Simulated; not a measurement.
## 2H-TaSTe monolayer in a perpendicular field

Aim: how the 2H-TaSTe monolayer screens a field along its normal, and what the field does to its bands. A positive field points along +c.

Calculated with an electronic-structure code; plane-wave DFT, PBE-D3(BJ), built-in PAW.

**1. The structure**

The cell holds 3 atoms: 1 Te, 1 Ta and 1 S. Its edges and angles: a = 3.657 Å, b = 3.657 Å, c = 38.048 Å, α = 90.0°, β = 90.0°, γ = 120.0°. Vacuum lies along c.

**2. Relaxation**

The starting cell is a guess, so the in-plane lattice and the atoms are relaxed first, with the slab cut off from its images along the normal.

Input file input.yaml:

```yaml
crystal:
  lattice:
    - [3.65726, 0.0, 0.0]
    - [-1.82863, 3.1672800682, 0.0]
    - [0.0, 0.0, 38.0484140413]
  atoms:
    - { symbol: Te, position: [0.3333333333, 0.6666666667, 0.453369751] }
    - { symbol: Ta, position: [0.0, 0.0, 0.5067583118], spin: 1.0 }
    - { symbol: S, position: [0.3333333333, 0.6666666667, 0.546630249] }
  periodic: [true, true, false]
magnetization:
  spin_polarized: true
kpoints:
  mp_grid: { grid: [12, 12, 1] }
hamiltonian:
  xc: pbe
  dispersion: d3bj
scf:
  occupations: { method: fermi_dirac, width: 0.05 }
  convergence: { dr2_threshold: 1.0e-09 }
relax:
  f_tol: 0.004
  max_steps: 90
  cell: {}
output:
  write_potential: true
  write_density: true
  volumetric_format: npy
```

On the command line:

```console
dft run input.yaml --threads 2 --pin off --max-ram 3072MiB --backend cpu --events-out ev --progress --plain --runs-dir out
```

Numbers of over 12 decimals in the logs are rounded to 6 here.

What it wrote:

```text
Warning: relax.cell: scf.convergence.dr2_threshold = 1e-9 eV is looser than the 1.63434724076e-10 eV advised for a relaxation that steers and ends on the stress (1e-10 eV for each atom of the cell: 3, times the square of relax.cell.stress_2d_tol = 0.05 N/m over 13.5 Å (the atoms' height at the walk's start and 5 Å past either face), 3.690e-2 GPa, over a crystal's default 0.05). What an SCF threshold leaves in a stress goes as its square root, and in the free energy as the threshold itself, and one threshold admits the most on a small cell: [figures from the program's tests cut] Set scf.convergence.dr2_threshold to 1.63434724076e-10 eV or tighter. [rest of the remark cut]
Engine: dft, aarch64-unknown-linux-gnu
Pseudopotentials: kind: paw
Pseudopotential: Te, paw, valence charge 16, recommended cutoff 420 eV (normal), Te.paw
Pseudopotential: Ta, paw, valence charge 13, recommended cutoff 420 eV (normal), Ta.paw
Pseudopotential: S, paw, valence charge 6, recommended cutoff 420 eV (normal), S.paw
Functional definition: PBE
  parameter kappa = 0.804
  parameter beta = 0.066725
  exchange = pbe_x(kappa = kappa, mu = beta*pi^2/3)
  correlation = pbe_c(beta = beta)
Crystal: 3 atoms, lattice volume = 440.736 Å³
Basis set: ecut = 420 eV, 8527 PW (Γ), exchange–correlation on 50×50×512 points (8 copies of the dense FFT grid, shifted against one another)
Bands: 22, of which v1, the nominal top of the filled ones, is band 18 counted from 1 (17 counted from 0)
Symmetry: 6 space group operations
Space group: P3m1 (ITA 156), of the structure as read, at distance tolerance 7.6e-5 Å
Magnetic group: BNS 156.49 (UNI 1279), of the structure as read, at distance tolerance 7.6e-5 Å
k-points: 19 of 144 (time reversal used)
Non-local potential: Te, projectors of the file, l = 0: 2, l = 1: 2, l = 2: 2, l = 3: 2
Non-local potential: Ta, projectors of the file, l = 0: 3, l = 1: 2, l = 2: 2, l = 3: 1
Non-local potential: S, projectors of the file, l = 0: 2, l = 1: 2, l = 2: 2
PAW form: soft (Blöchl's): semilocal exchange-correlation on the pseudo side does not see the compensation charge
PAW one-centre angular grid: Te, 590 points (default); XC on 64 Gauss nodes
PAW one-centre angular grid: Ta, 590 points (default); XC on 64 Gauss nodes
PAW one-centre angular grid: S, 110 points (default); XC on 64 Gauss nodes
Initial density: superposition of atomic densities (neutral atoms: chi_scale 0, normalization atom)
Starting moments: Σ|m| = 1 μB on 1 of 3 sites
Initial wavefunctions: pseudopotential atomic-orbital guess
Functional: x = pbe(κ = 0.804, μ = 0.219515), c = pbe(β = 0.066725)
SCF iter   1: F=—  HF=-17817.256631 eV  |F-HF|=—  |Δ(HF+E_count)|=         —  Δρ=8.63e-3 (↑8.63e-3 ↓7.33e-3)  dr2=2.06e0  dr2_m=2.27e-2  M=0.723 μB ∫|m|=0.840 μB  β_m=0.30  ethr=3.10e-3  ⟨swp⟩=16.0  Hψ=6903  notcnv=0
Mixer restart at iter 1: flushing history
preconditioner: auto → LDOS  [metal: Δε(μ)=0.057 eV  Ē_g=7.605 eV  σ=0.050 eV  W_gap=0.26  n_scr=20 (ndim 8)  ℏωp=7.3 eV  f_vac=0.793  D(μ)=1.49/eV (n_scr^D=8)]
spin=Collinear: LDOS preconditioning applied to the charge; magnetization (m = ρ↑ − ρ↓) channel mixes plain (no charge-response kernel on spin).
SCF iter   2: F=—  HF=-17816.927626 eV  |F-HF|=—  |Δ(HF+E_count)|=   3.29e-1  Δρ=5.78e-3 (↑5.78e-3 ↓4.90e-3)  dr2=6.85e-1  dr2_m=1.19e-2  M=0.721 μB ∫|m|=0.830 μB  β_m=0.49  ethr=3.10e-3  ⟨swp⟩=3.2  Hψ=1573  notcnv=0
SCF iter   3: F=—  HF=-17816.810032 eV  |F-HF|=—  |Δ(HF+E_count)|=   1.18e-1  Δρ=1.91e-3 (↑1.86e-3 ↓1.91e-3)  dr2=4.52e-2  dr2_m=1.82e-3  M=0.705 μB ∫|m|=0.784 μB  β_m=0.57  ethr=1.96e-3  ⟨swp⟩=4.3  Hψ=1859  notcnv=0
SCF iter   4: F=—  HF=-17816.821216 eV  |F-HF|=—  |Δ(HF+E_count)|=         —  Δρ=8.58e-4 (↑8.58e-4 ↓6.89e-4)  dr2=4.64e-3  dr2_m=1.42e-3  M=0.657 μB ∫|m|=0.704 μB  β_m=0.57  ethr=1.29e-4  ⟨swp⟩=2.5  Hψ=1870  notcnv=0
SCF iter   5: F=—  HF=-17816.822354 eV  |F-HF|=—  |Δ(HF+E_count)|=   1.14e-3  Δρ=3.44e-4 (↑3.44e-4 ↓3.39e-4)  dr2=2.55e-4  dr2_m=3.60e-4  M=0.652 μB ∫|m|=0.691 μB  β_m=0.75  ethr=1.33e-5  ⟨swp⟩=3.4  Hψ=1717  notcnv=0
SCF iter   6: F=—  HF=-17816.822949 eV  |F-HF|=—  |Δ(HF+E_count)|=   5.95e-4  Δρ=1.43e-4 (↑1.43e-4 ↓1.28e-4)  dr2=2.71e-4  dr2_m=5.34e-5  M=0.644 μB ∫|m|=0.676 μB  β_m=0.69  ethr=7.28e-7  ⟨swp⟩=3.2  Hψ=1903  notcnv=0
SCF iter   7: F=—  HF=-17816.822948 eV  |F-HF|=—  |Δ(HF+E_count)|=   1.03e-6  Δρ=7.13e-5 (↑5.47e-5 ↓7.13e-5)  dr2=6.79e-6  dr2_m=1.50e-5  M=0.639 μB ∫|m|=0.669 μB  β_m=0.85  ethr=7.28e-7  ⟨swp⟩=2.9  Hψ=1628  notcnv=0
SCF iter   8: F=—  HF=-17816.822977 eV  |F-HF|=—  |Δ(HF+E_count)|=   2.90e-5  Δρ=2.38e-5 (↑2.32e-5 ↓2.38e-5)  dr2=1.29e-6  dr2_m=1.99e-6  M=0.632 μB ∫|m|=0.660 μB  β_m=0.92  ethr=1.94e-8  ⟨swp⟩=4.0  Hψ=2027  notcnv=0
SCF iter   9: F=—  HF=-17816.822984 eV  |F-HF|=—  |Δ(HF+E_count)|=   7.17e-6  Δρ=9.01e-6 (↑7.94e-6 ↓9.01e-6)  dr2=2.89e-7  dr2_m=2.32e-7  M=0.628 μB ∫|m|=0.655 μB  β_m=0.96  ethr=3.70e-9  ⟨swp⟩=4.0  Hψ=1973  notcnv=0
SCF iter  10: F=—  HF=-17816.822986 eV  |F-HF|=—  |Δ(HF+E_count)|=   1.51e-6  Δρ=4.53e-6 (↑3.99e-6 ↓4.53e-6)  dr2=1.51e-7  dr2_m=5.44e-8  M=0.626 μB ∫|m|=0.653 μB  β_m=0.94  ethr=8.26e-10  ⟨swp⟩=3.4  Hψ=1876  notcnv=0
SCF iter  11: F=—  HF=-17816.822986 eV  |F-HF|=—  |Δ(HF+E_count)|=   2.98e-7  Δρ=1.49e-6 (↑1.49e-6 ↓1.32e-6)  dr2=1.40e-8  dr2_m=6.03e-9  M=0.625 μB ∫|m|=0.652 μB  β_m=0.91  ethr=4.33e-10  ⟨swp⟩=3.1  Hψ=1838  notcnv=0
SCF iter  12: F=—  HF=-17816.822986 eV  |F-HF|=—  |Δ(HF+E_count)|=   4.11e-8  Δρ=3.98e-7 (↑3.98e-7 ↓3.92e-7)  dr2=2.32e-9  dr2_m=3.76e-10  M=0.625 μB ∫|m|=0.651 μB  β_m=0.85  ethr=4.01e-11  ⟨swp⟩=4.0  Hψ=2042  notcnv=0
SCF iter  13: F=-17816.822986 eV  HF=-17816.822986 eV  |F-HF|=1.51e-9  |Δ(HF+E_count)|=   4.13e-9  Δρ=1.32e-7 (↑1.32e-7 ↓1.02e-7)  dr2=1.28e-10  dr2_m=3.28e-11  M=0.625 μB ∫|m|=0.651 μB  ethr=2.86e-12  ⟨swp⟩=9.0  Hψ=6545  notcnv=0
SCF 1 converged in 13 iterations: F = -17816.822986 eV  dr2 = 1.28e-10
  greatest PAW one-centre occupation: 0.999 electrons in one spin orbital (limit 2), on the Ta atom at site 1 (counted from 0), in its partial waves of l = 0
relax step   1: F+E_penalty+E_count = -17816.82298624 eV  Δ(F+E_penalty+E_count) = +0.000e0 eV  max|allowed force component| = 1.756e0 eV/Å  Δτ_max = 0.0000 Å  P = -7.550 N/m  Ω = 440.736 Å³  fix = [c, alpha, beta]  reactions: c -0.000 N/m  (13 SCF iters, accepted)
Crystal: 3 atoms, lattice volume = 428.392 Å³
Basis set: ecut = 420 eV, 8227 PW (Γ), exchange–correlation on 50×50×512 points (8 copies of the dense FFT grid, shifted against one another)
[...]
SCF iter  12: F=—  HF=-17817.251742 eV  |F-HF|=—  |Δ(HF+E_count)|=   1.81e-7  Δρ=9.15e-7 (↑9.15e-7 ↓8.35e-7)  dr2=5.93e-9  dr2_m=1.49e-9  M=0.358 μB ∫|m|=0.365 μB  β_m=0.83  ethr=1.06e-10  ⟨swp⟩=4.8  Hψ=2272  notcnv=0
SCF iter  13: F=-17817.251742 eV  HF=-17817.251742 eV  |F-HF|=6.28e-9  |Δ(HF+E_count)|=   2.19e-8  Δρ=2.21e-7 (↑1.84e-7 ↓2.21e-7)  dr2=7.14e-10  dr2_m=5.43e-12  M=0.358 μB ∫|m|=0.365 μB  ethr=2.86e-12  ⟨swp⟩=11.1  Hψ=7984  notcnv=0
SCF 3 converged in 13 iterations: F = -17817.251742 eV  dr2 = 7.14e-10
relax step   3: F+E_penalty+E_count = -17817.25174154 eV  Δ(F+E_penalty+E_count) = -1.572e-1 eV  max|allowed force component| = 2.151e-1 eV/Å  Δτ_max = 0.1134 Å  P = -0.744 N/m  Ω = 404.943 Å³  energy of the carried Pulay correction = +1.003e-3 eV  fix = [c, alpha, beta]  reactions: c -0.000 N/m  (13 SCF iters, accepted)
[...]
relax step   4: F+E_penalty+E_count = -17817.25582186 eV  Δ(F+E_penalty+E_count) = -4.080e-3 eV  max|allowed force component| = 9.124e-2 eV/Å  Δτ_max = 0.0069 Å  P = +0.058 N/m  Ω = 400.117 Å³  energy of the carried Pulay correction = +1.145e-3 eV  fix = [c, alpha, beta]  reactions: c +0.000 N/m  (11 SCF iters, accepted)
[...]
relax step   5: F+E_penalty+E_count = -17817.25604850 eV  Δ(F+E_penalty+E_count) = -2.266e-4 eV  max|allowed force component| = 1.436e-2 eV/Å  Δτ_max = 0.0038 Å  P = -0.014 N/m  Ω = 400.270 Å³  energy of the carried Pulay correction = +1.141e-3 eV  fix = [c, alpha, beta]  reactions: c -0.000 N/m  (10 SCF iters, accepted)
[...]
relax step   6: F+E_penalty+E_count = -17817.25605629 eV  Δ(F+E_penalty+E_count) = -7.788e-6 eV  max|allowed force component| = 1.182e-3 eV/Å  Δτ_max = 0.0007 Å  P = +0.001 N/m  Ω = 400.264 Å³  energy of the carried Pulay correction = +1.141e-3 eV  fix = [c, alpha, beta]  reactions: c +0.000 N/m  (9 SCF iters, accepted)
Basis set: ecut = 420 eV, 7801 PW (Γ), exchange–correlation on 48×48×512 points (8 copies of the dense FFT grid, shifted against one another)
Initial wavefunctions: pseudopotential atomic-orbital guess (no wavefunctions were taken with the density)
iter 1 solved again at ethr=2.86e-7 eV; its pass at ethr=3.10e-3 eV (dr2=1.00e-4 eV) is discarded
SCF iter   1: F=—  HF=-17817.255069 eV  |F-HF|=—  |Δ(HF+E_count)|=         —  Δρ=1.85e-5 (↑1.85e-5 ↓1.83e-5)  dr2=6.54e-7  dr2_m=1.15e-9  M=0.256 μB ∫|m|=0.261 μB  β_m=0.65  ethr=2.86e-7  ⟨swp⟩=6.1  Hψ=10895  notcnv=0
preconditioner: auto → LDOS  [metal: Δε(μ)=0.032 eV  Ē_g=7.973 eV  σ=0.050 eV  W_gap=0.16  n_scr=18 (ndim 8)  ℏωp=7.7 eV  f_vac=0.802  D(μ)=3.38/eV (n_scr^D=14)]
spin=Collinear: LDOS preconditioning applied to the charge; magnetization (m = ρ↑ − ρ↓) channel mixes plain (no charge-response kernel on spin).
SCF iter   2: F=—  HF=-17817.255151 eV  |F-HF|=—  |Δ(HF+E_count)|=   8.22e-5  Δρ=6.34e-6 (↑6.34e-6 ↓6.26e-6)  dr2=1.10e-7  dr2_m=1.47e-10  M=0.256 μB ∫|m|=0.261 μB  β_m=0.55  ethr=1.87e-9  ⟨swp⟩=3.7  Hψ=2086  notcnv=0
SCF iter   3: F=—  HF=-17817.255152 eV  |F-HF|=—  |Δ(HF+E_count)|=   1.84e-7  Δρ=1.78e-6 (↑1.78e-6 ↓1.76e-6)  dr2=7.83e-9  dr2_m=1.81e-11  M=0.256 μB ∫|m|=0.261 μB  β_m=0.64  ethr=3.15e-10  ⟨swp⟩=3.3  Hψ=1533  notcnv=0
SCF iter   4: F=-17817.255152 eV  HF=-17817.255152 eV  |F-HF|=3.67e-9  |Δ(HF+E_count)|=   3.03e-8  Δρ=1.98e-7 (↑1.90e-7 ↓1.98e-7)  dr2=3.28e-10  dr2_m=2.88e-12  M=0.256 μB ∫|m|=0.261 μB  ethr=2.86e-12  ⟨swp⟩=15.3  Hψ=8624  notcnv=0
SCF 7 converged in 4 iterations: F = -17817.255152 eV  dr2 = 3.28e-10
relax step   7: F+E_penalty+E_count = -17817.25515167 eV  Δ(F+E_penalty+E_count) = +9.046e-4 eV  max|allowed force component| = 1.327e-3 eV/Å  Δτ_max = 0.0000 Å  P = -0.006 N/m  Ω = 400.264 Å³  fix = [c, alpha, beta]  reactions: c -0.000 N/m  stress off target by 6.15e-3 N/m on what of the cell is left free  SCF on the basis re-selected at this cell (its energy is not comparable with the rows above)  (4 SCF iters)
basis re-selected at this cell: Δ(F+E_penalty+E_count) = +9.046e-4 eV, ΔP = -0.007 N/m vs the last step (what re-selecting the basis moved, of the pressure what is left beyond the Pulay correction that the steps carried, after the strain that the cell walked since its last selection, with what the two solves' SCF thresholds leave and, on support functions, any second-order correction that the steps lacked; it is no measure of the basis error at this ecutwfc). The dense FFT grid was sized anew with the basis: this SCF ran on 24×24×256 points, the steps before it on 25×25×256, so part of this shift can come from that change (see relax.cell in the input reference). [rest of the remark cut]
WARN: The output density's exchange-correlation potential varies sharply where the density is thin. Do not read a vacuum level from v_tot or v_xc, or from such a field of the output density. On a cell that repeats whose density bears no net charge and no dipole along the vacuum's axis use v_es (v_loc + v_h of the components); under efield.dipole_correction with no amplitude use v_es + v_field, which holds any externa [...]
SCF converged after 4 iterations
Magnetization: 0.2563 μB (17.6281 up, 17.3719 down)
Absolute magnetization: 0.2610 μB (∫|ρ↑−ρ↓|, with the PAW one-centre terms)
Spin contamination: 0.0005 ħ² per cell (⟨S²⟩ above its minimum at these occupations)
Per-site moments (μB) at R_I (Å): [(0.012685, 1.157078), (0.099146, 1.017030), (0.019410, 1.017030)]
Free energy (F): -17817.255152 eV
Harris-Foulkes:  -17817.255152 eV  (|F-HF|=3.67e-9)
Internal energy: -17817.228333 eV  (E = F + TS)
E sigma→0 (E₀):  -17817.241742 eV
Entropy (-TS):   -0.026819 eV (-8.940 meV/atom)
Fermi energy:    -5.093656 eV
--- Per-component energies (eV) ---
  E_band       = -971.903387
  E_kinetic    = 654.558419
  E_local      = -85280.827228  (includes V_loc(G=0)·N_el)
  E_nonlocal   = -267.419333
  E_hartree    = 42408.253595
  E_xc         = -440.362033
  E_vxc        = -396.284217  (∫ρ·V_xc dr)
  E_paw        = -13659.561763  (= ΣΔE_a)
  E_vpaw       = -498.437906  (= ΣTr[D̂ρ^β])
  E_aug_tail   = -0.000024  (compensation charges beyond the density's cutoff)
  E_ewald      = 38769.111005
  E_disp       = -0.980970  (pairwise vdW)
  E_smearing   = -0.026819  (= −TS)
  E_closure    = 0.000000  (closes the sum)
  Σ components = -17817.255152   (vs F -17817.255152, Δ=0.00e0)
--- Forces (eV/Å), atoms counted from 1 ---
  atom   1  Te     0.00000000     0.00000000    -0.00085326
  atom   2  Ta     0.00000000     0.00000000    -0.00047292
  atom   3  S      0.00000000     0.00000000     0.00132814
  max |Σ_I F_I| component: 1.96e-6 eV/Å
--- 2D stress c σ (N/m, compression-positive) ---
       -0.006149       0.000000      -0.000000
        0.000000      -0.006149      -0.000000
       -0.000000      -0.000000      -0.000000
  P = ½ c Tr σ = -0.0061 N/m
--- Band table (eV; the first three rows and the last of 38) ---
  k-point 0 ↑: bands = [... 14 lower, -7.3167, -5.4925, -5.4925, -4.2550, -2.0519, -2.0519, -1.5777, -1.5777]
  k-point 1 ↑: bands = [... 14 lower, -7.2318, -5.7482, -5.5866, -4.3547, -2.1848, -1.9894, -1.9610, -1.6337]
  k-point 2 ↑: bands = [... 14 lower, -7.2747, -6.3497, -5.7563, -4.7096, -2.7644, -2.1318, -1.9569, -1.3612]
  k-point 18 ↓: bands = [... 14 lower, -8.5733, -8.2042, -6.7793, -4.7040, -3.1796, -1.8624, -1.1160, 0.0075]
  the weakly bound empty levels are not read free of the cell's end (no_gap_told)
--- Relaxed structure (6 steps of the walk, 6 accepted, 1 SCFs on fresh bases) ---
  F+E_penalty+E_count = -17817.25515167 eV   max|allowed force component| = 1.327e-3 eV/Å   (the final SCF, on the basis selected at the relaxed cell)
  cell:  # Å, volume = 400.2639 Å³
    - [3.485296, 0, 0]
    - [-1.742648, 3.018355, 0]
    - [0, 0, 38.0484140413]
  atoms:
    - { symbol: Te, position: [0.333333, 0.666667, 0.455530] }
    - { symbol: Ta, position: [1.7866356037938496e-19, -3.700743415524894e-17, 0.506892] }
    - { symbol: S, position: [0.333333, 0.666667, 0.544336] }
```

Elapsed: 2.8 min, on 2 threads of Arm Neoverse V2, shared host; peak memory 0.78 GiB.

Step by step:

```tsv
step	energy less that of the first step (eV)	largest force component (eV/Å)	volume (Å³)
1	0.0000	1.7559	440.74
2	-0.2715	1.2986	428.39
3	-0.4288	0.2151	404.94
4	-0.4328	0.0912	400.12
5	-0.4331	0.0144	400.27
6	-0.4331	0.0012	400.26
7*	-0.4322	0.0013	400.26
```

Relaxation steps marked * repeat the geometry before them on a plane-wave basis chosen anew for their cell, so energy and pressure can jump there.

The run keeps the 6 symmetry operations that it works with, so distortions that break them were not tested.

```tsv
cell as run	before	after	change
a (Å)	3.657	3.485	-4.7 %
b (Å)	3.657	3.485	-4.7 %
```

The atoms that moved most (Å, along periodic axes as changes of fractional coordinates times the final cell, across vacuum about the mean position):

```tsv
atom	dx	dy	dz	length
S3	0.000	0.000	-0.087	0.087
Te1	0.000	0.000	0.082	0.082
Ta2	0.000	0.000	0.005	0.005
```

The relaxed structure:

```cif
data_structure
_symmetry_space_group_name_H-M 'P 1'
_symmetry_Int_Tables_number 1
_cell_length_a 3.4853
_cell_length_b 3.4853
_cell_length_c 38.0484
_cell_angle_alpha 90.000
_cell_angle_beta 90.000
_cell_angle_gamma 120.000
_cell_volume 400.26
loop_
_atom_site_label
_atom_site_type_symbol
_atom_site_fract_x
_atom_site_fract_y
_atom_site_fract_z
_atom_site_occupancy
Te1 Te 0.33333 0.66667 0.45553 1
Ta2 Ta 0.00000 0.00000 0.50689 1
S3 S 0.33333 0.66667 0.54434 1
```

Numbers from this step:

```yaml
energy_at_zero_smearing: -17817.2417 eV
total_moment: 0.2563 μB
site_moments: 0.01268, 0.09915, 0.01941 μB
```

The lattice constant a goes from 3.657 to 3.485 Å.

(Continued in part 2 of 2.)

[Logs are printed without paths, hosts, clocks, repeated set-up lines and the standing remarks that a program may print on its own settings, such as how far it seeks lower states.]

[Hosts, paths, dates, database ids (printed as entryN), source tags and the programs' standing remarks are cut or masked in the printed files.]

[Maps of the electrostatic potential energy from the program leave out the sawtooth potential of an applied field or a dipole correction, so their vacuum need not be flat; planar profiles and work functions include it.]
